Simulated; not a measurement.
**How the conductance of TaC/ZnO/TaC changes with thickness**

How fast does the current through TaC/ZnO/TaC fall with each added layer? Both electrodes are TaC rock salt(111); the barrier is ZnO wurtzite(0001) (whole bilayers). In the first transport cell, after relaxation, the nearest pair of electrode and barrier is C–O at 1.50 Å, along the normal, at the lower face and C–Zn at 2.05 Å, along the normal, at the upper one. All share a net of side 3.29 Å, which strains the lower electrode by +3.9 % and the barrier by +0.0 %, against typed lattice constants near PBE's. The first steps treat the bulk electrodes alone.

Program: an electronic-structure code. Level of theory: PBE DFT, plane waves, PAW files, in the first sound run; inputs show where later runs differ. Results are calculated unless marked as measured.

This is a report of a sequence of runs, with most program output left out.

## Step 1: The starting structure

It takes space group R-3m (No. 166, trigonal). The conventional cell has a = 3.290 Å, b = 3.290 Å, c = 7.550 Å, α = 90.00°, β = 90.00°, γ = 120.00°. Nearest to Ta lie 6 C at 2.28 Å. Nearest to C lie 6 Ta at 2.28 Å. Farther neighbours are not listed.

## Step 2: The strained electrode

The electrode is held to the junction's net and relaxed along the normal; its spacing is used for the ideal lead layers.

The input, input.yaml:

```yaml
crystal:
  lattice:
    - [3.29, 0.0, 0.0]
    - [-1.645, 2.8492235785, 0.0]
    - [0.0, 0.0, 7.5501240728]
  atoms:
    - { symbol: Ta, position: [0.0, 0.0, 0.0] }
    - { symbol: C, position: [0.3333333333, 0.6666666667, 0.1666666667] }
    - { symbol: Ta, position: [0.6666666667, 0.3333333333, 0.3333333333] }
    - { symbol: C, position: [0.0, 0.0, 0.5] }
    - { symbol: Ta, position: [0.3333333333, 0.6666666667, 0.6666666667] }
    - { symbol: C, position: [0.6666666667, 0.3333333333, 0.8333333333] }
kpoints:
  mp_grid: { grid: [12, 12, 4] }
scf:
  occupations: { method: fermi_dirac, width: 0.1 }
  max_iter: 150
hamiltonian:
  xc: pbe
relax:
  f_tol: 0.01
  max_steps: 40
  cell: { fix: [a, b, angles] }
```

On the command line:

```
$ dft run input.yaml --threads 4 --pin off --max-ram 12288MiB --backend cpu --events-out ev --progress --plain --runs-dir out
```

Run time: 7.3 s. Hardware: 4 threads of Arm Neoverse V1, shared host; peak memory 0.45 GiB.

Relaxation path:

```csv
step,energy less that of the first step (eV),largest force component (eV/Å),pressure (GPa),volume (Å³)
1,0.0000,0.0000,-14.63,70.77
2,-0.0002,0.0000,-13.89,70.58
3,-0.0003,0.0000,-14.33,70.70
4*,-0.0002,0.0000,-14.33,70.70
```

Relaxation steps marked * repeat the geometry before them on a plane-wave basis chosen anew for their cell, so energy and pressure can jump there. Relaxation step 2 was tried and not accepted.

Forces are held to the 36 operations that the run works with; a distortion that breaks them can't arise in this run.

```csv
"conventional cell, symmetrised",before,after,change
a (Å),3.290,3.290,+0.0 %
b (Å),3.290,3.290,+0.0 %
c (Å),7.550,7.542,-0.1 %
volume (Å³/atom),11.80,11.78,-0.1 %
```

Final coordinates:

```xyz
6
Lattice="3.2900 0.0000 0.0000 -1.6450 2.8492 0.0000 0.0000 0.0000 7.5417" Properties=species:S:1:pos:R:3 pbc="T T T"
Ta    0.0000    0.0000    0.0000
C     0.0000    1.8995    1.2569
Ta    1.6450    0.9497    2.5139
C     0.0000    0.0000    3.7708
Ta    0.0000    1.8995    5.0278
C     1.6450    0.9497    6.2847
```

This step gave:

| Item | Value |
| --- | --- |
| free energy | -30552.8168 eV |
| Fermi energy | 18.66 eV |
| pressure | -14.33 GPa |

## Step 3: Relaxation

System of this step: TaC/ZnO/TaC. The cell holds 16 atoms: 4 Ta, 4 C, 4 O and 4 Zn. Cell: a = 3.290 Å, b = 3.290 Å, c = 35.636 Å, α = 90.0°, β = 90.0°, γ = 120.0°. Vacuum lies along c.

Tunnelling depends exponentially on distance, so the interfaces are relaxed first. A short slab in vacuum serves: only the barrier and the layers next to it are taken over, and later cells can add or drop layers in the barrier's middle. The dipole correction removes the field that unlike faces would set up across the vacuum.

The input, input.yaml:

```yaml
crystal:
  lattice:
    - [3.29, 0.0, 0.0]
    - [-1.645, 2.8492235785, 0.0]
    - [0.0, 0.0, 35.6361240728]
  atoms:
    - { symbol: Ta, position: [0.33333333, 0.66666667, 0.224491305] }
    - { symbol: C, position: [0.66666667, 0.33333333, 0.2598024968] }
    - { symbol: Ta, position: [0.0, 0.0, 0.2951136886] }
    - { symbol: C, position: [0.33333333, 0.66666667, 0.3304248804] }
    - { symbol: O, position: [0.33333333, 0.66666667, 0.3716751578] }
    - { symbol: Zn, position: [0.66666667, 0.33333333, 0.3895222165] }
    - { symbol: O, position: [0.66666667, 0.33333333, 0.4460379025] }
    - { symbol: Zn, position: [0.33333333, 0.66666667, 0.4638849613] }
    - { symbol: O, position: [0.33333333, 0.66666667, 0.5204006473] }
    - { symbol: Zn, position: [0.66666667, 0.33333333, 0.5382477061] }
    - { symbol: O, position: [0.66666667, 0.33333333, 0.5947633921] }
    - { symbol: Zn, position: [0.33333333, 0.66666667, 0.6126104509] }
    - { symbol: C, position: [0.33333333, 0.66666667, 0.6695751196] }
    - { symbol: Ta, position: [0.66666667, 0.33333333, 0.7048863114] }
    - { symbol: C, position: [0.0, 0.0, 0.7401975032] }
    - { symbol: Ta, position: [0.33333333, 0.66666667, 0.775508695] }
kpoints:
  mp_grid: { grid: [8, 8, 1] }
scf:
  occupations: { method: fermi_dirac, width: 0.1 }
  max_iter: 150
hamiltonian:
  xc: pbe
efield:
  axis: 3
  dipole_correction: true
relax:
  f_tol: 0.04
  max_steps: 60
output:
  forces: true
```

It took 46 s on 4 threads; peak memory 0.98 GiB; 3 min of CPU time.

Relaxation path:

```csv
step,energy less that of the first step (eV),largest force component (eV/Å)
1,0.0000,2.5413
2,-0.7842,1.8611
3,-1.0131,0.5608
4,-1.0495,0.1733
5,-1.0522,0.1096
6,-1.0543,0.0556
7,-1.0549,0.0126
```

Forces are held to the 6 operations that the run works with; a distortion that breaks them can't arise in this run.

The atoms that moved most (Å):

```csv
atom,dx,dy,dz,length
Ta14,0.000,0.000,-0.220,0.220
Ta16,0.000,0.000,-0.204,0.204
Ta1,0.000,0.000,0.142,0.142
C13,0.000,0.000,0.126,0.126
Zn12,0.000,0.000,0.102,0.102
C15,0.000,0.000,0.080,0.080
C4,0.000,0.000,-0.063,0.063
Zn10,0.000,0.000,0.052,0.052
```

Numbers from this step:

```
free energy               : -56276.4778 eV
Fermi energy              : 5.645 eV
work function, upper face : 4.636 eV
work function, lower face : 4.673 eV
dipole moment             : 0.001907 e·Å
dipole field              : 0.001033 V/Å
```

The largest force component on a free atom ends at 0.013 eV/Å. The work functions of the outer faces are 4.67 and 4.64 eV.

## Step 4: Transmission over a wide range of energy

This step: PBE DFT, plane waves, PAW files; ballistic transmission by layer matching between semi-infinite leads.

System of this step: TaC/ZnO/TaC. The cell holds 38 atoms: 16 C, 14 Ta, 4 O and 4 Zn. Cell: a = 3.290 Å, b = 3.290 Å, c = 61.035 Å, α = 90.0°, β = 90.0°, γ = 120.0°. Regions: left electrode, 15 atoms (8 C and 7 Ta); barrier, 8 atoms (4 O and 4 Zn); right electrode, 15 atoms (8 C and 7 Ta). Vacuum lies along c.

The relaxed core is set between ideal electrode layers (this cell holds 8 atomic planes between the electrodes; where that differs from the relaxed slab, whole periods were copied in or cut out without a new relaxation), which the solver continues as semi-infinite leads. A wide energy window on a coarse mesh (12×12) shows where the Fermi level lies against the barrier's bands; the projected density of states shows how far the metals' states reach in.

The input, input.yaml:

```yaml
crystal:
  lattice:
    - [3.29, 0.0, 0.0]
    - [-1.645, 2.8492235785, 0.0]
    - [0.0, 0.0, 61.0348761878]
  atoms:
    - { symbol: C, position: [0.66666667, 0.33333333, 0.1146885263] }
    - { symbol: Ta, position: [0.0, 0.0, 0.1352823978] }
    - { symbol: C, position: [0.33333333, 0.66666667, 0.1558762694] }
    - { symbol: Ta, position: [0.66666667, 0.33333333, 0.176470141] }
    - { symbol: C, position: [0.0, 0.0, 0.1970640126] }
    - { symbol: Ta, position: [0.33333333, 0.66666667, 0.2176578842] }
    - { symbol: C, position: [0.66666667, 0.33333333, 0.2382517558] }
    - { symbol: Ta, position: [0.0, 0.0, 0.2588456274] }
[... 26 atom lines left out ...]
    - { symbol: Ta, position: [0.0, 0.0, 0.823529859] }
    - { symbol: C, position: [0.33333333, 0.66666667, 0.8441237306] }
    - { symbol: Ta, position: [0.66666667, 0.33333333, 0.8647176022] }
    - { symbol: C, position: [0.0, 0.0, 0.8853114737] }
kpoints:
  mp_grid: { grid: [12, 12, 1] }
scf:
  occupations: { method: fermi_dirac, width: 0.1 }
  max_iter: 150
hamiltonian:
  xc: pbe
output:
  transmission:
    kmesh: [12, 12]
    e_range: [-2.5, 2.5]
    de: 0.1
    leads: [[6, 8], [30, 32]]
  dos: { projected: true, e_range: [-6, 5], de: 0.05 }
  write_potential: true
  write_density: true
  volumetric_format: npy
  elf: true
```

Wall time 4.1 min (4 threads); peak memory 3.8 GiB; 16 min of CPU time.

This step gave:

```yaml
free_energy: -158617.8674 eV
fermi_energy: 10.77 eV
level_to_which_the_leads_are_filled: 0 eV from the Fermi level
transmission_at_the_fermi_level_a_spin_zone_mean: 0.02075
channels_of_the_lower_lead: 1.417
channels_of_the_upper_lead: 1.417
potential_step_in_the_lower_lead: 97.4 meV
potential_step_in_the_upper_lead: 27.5 meV
```

One spin. Table of transmission, zone mean by energy, zero at the Fermi level:

```csv
energy (eV),"transmission, zone mean"
-2.50,0.0827
-2.30,0.0183
-2.20,0.0411
-2.00,0.00712
-1.80,0.0141
-1.70,0.0396
-1.60,0.00596
-1.50,0.00474
-1.30,0.00276
-1.10,0.00255
-0.90,0.00345
-0.80,0.00412
-0.60,0.00127
-0.40,9.6e-4
-0.30,0.00175
-0.10,0.00824
0.00,0.0208
0.10,0.0313
0.30,0.0217
0.40,0.0221
0.60,0.0262
0.80,0.0278
0.90,0.0296
1.10,0.0479
1.30,0.0488
1.50,0.0591
1.60,0.0745
1.80,0.119
2.00,0.105
2.20,0.107
2.30,0.126
2.50,0.155
```

One spin. The open channels, zone mean by energy, zero at the Fermi level:

```csv
energy (eV),lower lead,upper lead
-2.50,0.75,0.75
-2.30,0.417,0.417
-2.00,0.375,0.333
-1.80,0.562,0.562
-1.50,0.632,0.632
-1.30,0.861,0.861
-1.10,1.01,1.01
-0.80,1.10,1.10
-0.60,1.26,1.26
-0.40,1.33,1.33
-0.10,1.33,1.33
0.00,1.42,1.42
0.10,1.42,1.42
0.40,1.54,1.54
0.60,1.75,1.67
0.80,1.76,1.76
1.10,1.97,1.97
1.30,1.85,1.76
1.50,1.72,1.64
1.80,2.26,2.26
2.00,2.62,2.53
2.30,2.47,2.58
2.50,2.49,2.45
```

Transmission over k1 and k2. At 0.0000 eV from the Fermi level; zeros and values more than six decades under the largest are shown at that floor.

log10 of the mean of each cell; the least values stand at a floor. Values, 12 rows by 12 columns:
```
-5.0 -4.5 -4.2 -4.4 -4.4 -4.2 -4.5 -5.0 -6.1 -5.3 -5.3 -6.1
-4.6 -4.2 -3.9 -4.0 -4.4 -4.0 -3.9 -4.2 -4.6 -5.3 -6.1 -5.3
-5.0 -4.4 -4.0 -4.0 -3.8 -3.8 -4.0 -4.0 -4.4 -5.0 -5.3 -5.3
-4.6 -4.4 -4.4 -3.8 -2.8 -2.9 -2.8 -3.8 -4.4 -4.4 -4.6 -6.1
-5.0 -4.2 -4.0 -3.8 -2.9 -0.4 -0.4 -2.9 -3.8 -4.0 -4.2 -5.0
-5.3 -4.5 -3.9 -4.0 -2.8 -0.4 -0.1 -0.4 -2.8 -4.0 -3.9 -4.5
-5.0 -5.0 -4.2 -4.0 -3.8 -2.9 -0.4 -0.4 -2.9 -3.8 -4.0 -4.2
-4.6 -6.1 -4.6 -4.4 -4.4 -3.8 -2.8 -2.9 -2.8 -3.8 -4.4 -4.4
-5.0 -5.3 -5.3 -5.0 -4.4 -4.0 -4.0 -3.8 -3.8 -4.0 -4.0 -4.4
-4.6 -5.3 -6.1 -5.3 -4.6 -4.2 -3.9 -4.0 -4.4 -4.0 -3.9 -4.2
-5.0 -6.1 -5.3 -5.3 -6.1 -5.0 -4.5 -4.2 -4.4 -4.4 -4.2 -4.5
-5.3 -5.0 -4.6 -5.0 -4.6 -5.0 -5.3 -5.0 -4.6 -5.0 -4.6 -5.0
```
Columns: k1 (b1) from -0.5 to 0.417; rows upwards: k2 (b2) from -0.5 to 0.417.

Open channels of the lower lead over k1 and k2. At 0.0000 eV from the Fermi level.

Values, 12 rows by 12 columns:
```
1.00 1.00 1.00 2.00 2.00 1.00 1.00 1.00 1.00 1.00 1.00 1.00
1.00 1.00 1.00 2.00 2.00 2.00 1.00 1.00 1.00 1.00 0.00 1.00
2.00 2.00 2.00 2.00 1.00 1.00 2.00 2.00 2.00 2.00 1.00 1.00
1.00 2.00 2.00 1.00 2.00 1.00 2.00 1.00 2.00 2.00 1.00 1.00
1.00 1.00 2.00 1.00 1.00 3.00 3.00 1.00 1.00 2.00 1.00 1.00
1.00 1.00 1.00 2.00 2.00 3.00 3.00 3.00 2.00 2.00 1.00 1.00
1.00 1.00 1.00 2.00 1.00 1.00 3.00 3.00 1.00 1.00 2.00 1.00
1.00 1.00 1.00 2.00 2.00 1.00 2.00 1.00 2.00 1.00 2.00 2.00
2.00 1.00 1.00 2.00 2.00 2.00 2.00 1.00 1.00 2.00 2.00 2.00
1.00 1.00 0.00 1.00 1.00 1.00 1.00 2.00 2.00 2.00 1.00 1.00
1.00 1.00 1.00 1.00 1.00 1.00 1.00 1.00 2.00 2.00 1.00 1.00
1.00 1.00 1.00 2.00 1.00 1.00 1.00 1.00 1.00 2.00 1.00 1.00
```
Columns: k1 (b1) from -0.5 to 0.417; rows upwards: k2 (b2) from -0.5 to 0.417.

Projected DOS an atom over height of the atomic layer and energy from the Fermi level. Layers: C Ta C Ta C Ta C Ta C Ta C Ta C Ta C O Zn O Zn O Zn O Zn C Ta C Ta C Ta C Ta C Ta C Ta C Ta C; projections on atoms miss part of the total, and the computed bands can run out at the top of the range; a column is the mean of 3 neighbouring layers, the last of those left over.

Values in states/eV, 22 rows by 13 columns, each cell a mean:
```
0.54 0.95 0.59 1.07 0.53 0.14 0.12 0.11 0.95 0.60 0.84 0.66 0.67
0.50 1.09 0.63 1.12 0.45 0.12 0.11 0.10 0.97 0.68 1.09 0.70 0.58
0.36 0.83 0.56 0.85 0.39 0.10 0.09 0.10 0.75 0.55 0.92 0.50 0.54
0.36 0.65 0.52 0.62 0.32 0.09 0.06 0.08 0.52 0.46 0.73 0.38 0.37
0.32 0.59 0.35 0.54 0.32 0.07 0.05 0.09 0.44 0.42 0.53 0.40 0.42
0.39 0.54 0.35 0.51 0.31 0.06 0.03 0.09 0.37 0.36 0.50 0.36 0.38
0.36 0.39 0.26 0.40 0.27 0.05 0.03 0.12 0.34 0.26 0.43 0.32 0.51
0.61 0.35 0.30 0.36 0.28 0.04 0.02 0.12 0.27 0.29 0.37 0.28 0.79
0.78 0.33 0.25 0.31 0.66 0.12 0.00 0.18 0.24 0.25 0.35 0.27 1.01
0.85 0.32 0.27 0.38 1.04 0.20 0.01 0.33 0.34 0.23 0.28 0.28 1.30
0.53 0.25 0.22 0.19 0.18 0.04 0.11 1.20 0.60 0.25 0.23 0.18 0.57
0.34 0.13 0.13 0.12 0.14 0.07 0.28 0.68 0.25 0.14 0.13 0.13 0.47
0.24 0.12 0.14 0.16 0.32 0.22 0.62 0.73 0.18 0.14 0.14 0.14 0.43
0.64 0.26 0.30 0.23 0.28 0.46 1.00 0.93 0.30 0.25 0.24 0.24 0.80
0.25 0.27 0.26 0.29 0.26 0.60 0.87 0.53 0.30 0.28 0.25 0.24 0.23
0.37 0.40 0.38 0.44 0.39 0.67 0.71 0.60 0.40 0.41 0.39 0.43 0.35
0.87 0.72 0.61 0.69 0.76 0.70 0.54 0.56 0.84 0.68 0.67 0.93 0.61
0.72 1.09 1.13 1.10 0.79 0.74 0.49 0.48 1.18 1.08 1.13 1.25 0.36
0.53 1.39 1.55 1.48 0.82 0.74 0.65 0.52 1.17 1.52 1.43 1.25 0.25
0.49 0.90 0.95 0.81 0.53 0.90 0.86 0.52 0.61 0.92 0.93 0.95 0.24
0.21 0.38 0.33 0.39 0.36 0.72 2.18 2.11 0.36 0.38 0.30 0.42 0.12
0.25 0.43 0.42 0.39 0.33 0.63 2.84 2.49 0.42 0.46 0.44 0.48 0.15
```
Columns: height of the atomic layer (Å) from 8.26 to 53.4 (not evenly spaced); rows upwards: energy from the Fermi level (eV) from -6 to 2.9.

Valence density in the ca plane at fractional y = 0.333, with atoms of C and Ta and Zn and O within 0.2 Å of it. It is the smooth field of the valence electrons, not physical close to the nuclei.

Values in e/Å³, 5 rows by 16 columns, each cell a mean:
```
 2  0  0  1  1  0  0  0  2  0  1  0  0  2  1  1
 3  0  0  1  1  0  0  1 16  1  5  0  0 14  4  4
 2  0  0  1  1  0  0  0  2  0  2  0  0  2  1  1
 0  0  1  0  0  1  0  0  0  0  0  0  0  0  0  0
 0  0  1  0  0  1  0  0  0  0  0  0  0  0  0  0
```
Columns run along c (16.0 Å, from fractional 0.30 to 0.56 of the cell), rows up along a (3.3 Å). Atoms in or near the plane, at fractional coordinates: C at (0.36, 0.67), Zn at (0.44, 0.67), O at (0.47, 0.67), Zn at (0.52, 0.67), O at (0.56, 0.67).

Electrostatic potential energy in the ca plane at fractional y = 0.333, with atoms of C and Ta and Zn and O within 0.2 Å of it. With pseudopotentials it is smooth inside the atoms' cores, unlike the true potential.

Ten even steps from '0' (-37 eV) to '9' (14 eV), each cell a mean:
```
35789888888888899999986578998899999976679998
01589999841489999999852237852489999842248842
00479999710069999999830025720169999730037610
00489999720179999999841126830279999731137720
13689988875688999999974358986799999864468976
67899877888887789999998789999999999998899999
89988766789876678999999999999888999999999999
99988765789875678999999999999878999999999999
78898876789877789999999999999988999999999999
```
Columns run along c (16.0 Å, from fractional 0.30 to 0.56 of the cell; values clipped at the 3rd and 97th percentile), rows up along a (3.3 Å). Atoms in or near the plane, at fractional coordinates: C at (0.36, 0.67), Zn at (0.44, 0.67), O at (0.47, 0.67), Zn at (0.52, 0.67), O at (0.56, 0.67).

ELF in the ca plane at fractional y = 0.333, with atoms of C and Ta and Zn and O within 0.2 Å of it. It is the smooth field of the valence electrons, not physical close to the nuclei.

Ten even steps from '0' (0.00) to '9' (0.79), each cell a mean:
```
64345212589852135520111111478741001111112588
78423225897895222200110012699984001110012899
28512237961697311000110002795895101200003985
58512236974797311100110002797995101110012897
86334223799974224310111111599963001111112699
32465212368631136731232111245421112322111355
24786323234312238952365210011111114664200011
35786333223212348952475210001122124665200001
23676322246422237841343111122211113442110122
```
Columns run along c (16.0 Å, from fractional 0.30 to 0.56 of the cell), rows up along a (3.3 Å). Atoms in or near the plane, at fractional coordinates: C at (0.36, 0.67), Zn at (0.44, 0.67), O at (0.47, 0.67), Zn at (0.52, 0.67), O at (0.56, 0.67).

At the Fermi level the transmission is 0.021, as a zone mean for one spin on this coarse mesh. At the Fermi level the layers of this cell's barrier hold from 0.0027 to 0.040 states an eV and atom. In the worse lead the potential repeats within 97 meV, which the program flags as too much for a lead, so G carries that doubt.

(Part 1 of 3 ends here.)

[Logs are printed without paths, hosts, clocks, repeated set-up lines and the standing remarks that a program may print on its own settings, such as how far it seeks lower states.]

[Hosts, paths, dates, database ids (printed as entryN), source tags and the programs' standing remarks are cut or masked in the printed files.]
